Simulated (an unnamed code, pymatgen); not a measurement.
# Powder pattern of BaTiBH

Space group P3m1 (no. 156), a = 3.7078 Å, c = 6.1863 Å.

```
site  atom    x    y       z
  1a    Ba    0    0  0.1269
  1b    Ti  1/3  2/3  0.5769
  1c     B  2/3  1/3  0.4668
  1c     H  2/3  1/3  0.6818
```

The structure is made up (other elements in a known structure type) and was relaxed with DFT (PBE) in that symmetry; it need not be stable.

Give the powder pattern for Cu Kα1 X-rays, λ = 1.54056 Å, 2θ from 10° to 60° (lines of intensity 1 or more; no thermal factor).

| 2θ (°) | d (Å) | I | hkl |
| --- | --- | --- | --- |
| 14.305 | 6.1863 | 26.5 | 001 |
| 27.759 | 3.2111 | 30.2 | 100 |
| 28.840 | 3.0932 | 23.5 | 002 |
| 31.361 | 2.8500 | 100.0 | 101 |
| 40.458 | 2.2277 | 28.0 | 102 |
| 43.868 | 2.0621 | 3.4 | 003 |
| 49.100 | 1.8539 | 18.4 | 110 |
| 51.411 | 1.7759 | 7.0 | 111 |
| 52.710 | 1.7351 | 19.3 | 013 |
| 57.340 | 1.6055 | 4.1 | 200 |
| 57.947 | 1.5902 | 18.6 | 112 |
| 59.427 | 1.5540 | 15.3 | 201 |
| 59.743 | 1.5466 | 2.1 | 004 |

The strongest lines are 101 at 31.36°, 100 at 27.76° and 102 at 40.46°. Calculated with pymatgen: kinematic powder X-ray diffraction, neutral independent atoms without anomalous dispersion, Lorentz-polarisation factor of an unpolarised beam without monochromator. In this Laue class inequivalent planes fall at the same angle; a line is named by one strong member, which may differ between radiations.

Q: Which lines appear with neutrons of λ = 1.225 Å (absorption by B left out) between 0° and 45°, and how strong are they (lines of intensity 0.1 or more; no thermal factor)?

| 2θ (°) | d (Å) | I | hkl |
| --- | --- | --- | --- |
| 11.364 | 6.1863 | 82.3 | 001 |
| 21.993 | 3.2111 | 35.8 | 100 |
| 22.842 | 3.0932 | 7.0 | 002 |
| 24.821 | 2.8500 | 56.7 | 101 |
| 31.918 | 2.2277 | 100.0 | 012 |
| 34.558 | 2.0621 | 18.9 | 003 |
| 38.584 | 1.8539 | 2.3 | 110 |
| 40.351 | 1.7759 | 43.1 | 111 |
| 41.342 | 1.7351 | 21.4 | 103 |
| 44.852 | 1.6055 | 9.5 | 200 |

The strongest lines are 012 at 31.92°, 001 at 11.36° and 101 at 24.82°. Calculated with pymatgen: kinematic powder neutron diffraction, constant wavelength, bound coherent scattering lengths of natural elements, Lorentz factor 1/(sin² θ cos θ), nuclear scattering alone. In this Laue class inequivalent planes fall at the same angle; a line is named by one strong member, which may differ between radiations.

Scattering powers: Ba Z = 56, b = 5.07 fm, Ti Z = 22, b = -3.438 fm, B Z = 5, b = 5.3 fm and H Z = 1, b = -3.739 fm. Ti and H scatter neutrons with a negative length.

Natural B absorbs thermal neutrons strongly, which the calculation leaves out; a real measurement needs a thin or isotope-enriched sample.

Natural hydrogen adds a large incoherent background, which is why such samples are usually deuterated.

Run times and hardware (BaTiBH), all on 4 threads of Arm Neoverse V1, shared host:

| program | run | level | atoms | k-mesh | cutoff | wall time |
| --- | --- | --- | --- | --- | --- | --- |
| pymatgen | X-ray powder pattern | – | – | – | – | 1.6 s |
| pymatgen | neutron powder pattern | – | – | – | – | 1.4 s |
| unnamed code | cell relaxation | PBE | 4 | 7×7×6 | 420 eV | 30 s |

[Logs are printed without paths, hosts, clocks, repeated set-up lines and the standing remarks that a program may print on its own settings, such as how far it seeks lower states.]

[A formula made up here can match a known compound.]
